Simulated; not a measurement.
Rows from a G0W0 calculation on H6PbCNCl3 (CH3NH3PbCl3) (G0W0 on PBEsol, plane waves, PAW; 4×4×4 mesh, 734 empty bands, screening to 150 eV), in eV. Spin-orbit coupling is left out.

The structure was built from a prototype and need not be the compound's stable phase.

```
row      Σx     Σc     Vxc     Z
  A  -19.68   0.90  -17.94  0.78
  B   -8.10  -3.44  -12.12  0.81
  C  -20.71   3.05  -16.33  0.74
  D   -8.59  -3.42  -12.58  0.80
  E   -8.42  -3.45  -12.44  0.80
  F  -20.72   3.05  -16.33  0.74
```

Which rows are filled states and which are empty ones, and how can one tell?

Filled: A, C and F. Empty: B, D and E. The sign of Σc tells: for a filled state bare exchange, which holds its interaction with itself, lies below Vxc (Σx − Vxc is -1.7 eV or lower here) and screening gives part back as a positive Σc. For an empty state Σx lies above Vxc (+4.0 eV or more) and the Coulomb hole leaves Σc negative.

The run (G0W0, PBEsol, H6PbCNCl3, 12 atoms, k-mesh 4×4×4, cutoff 420 eV, 734 empty bands, screening cutoff 150 eV, contour deformation) took 2.9 min on 1 × NVIDIA H100 80GB HBM3 (shared by up to 6 runs) with 3 threads of AMD EPYC 7R13 (Zen 3), shared host.

[Paths, hosts, dates, memory and timing lines, banners, echoed tables and standing remarks are left out of the program output.]

[Logs are printed without paths, hosts, clocks, repeated set-up lines and the standing remarks that a program may print on its own settings, such as how far it seeks lower states.]

[Runs of the session that timed out or met a known fault of the program may be left out.]

[Cells called generated may have been cut or substituted from an entry of the Crystallography Open Database or the Materials Project.]

[Hosts, paths, dates, database ids (printed as entryN), source tags and the programs' standing remarks are cut or masked in the printed files.]
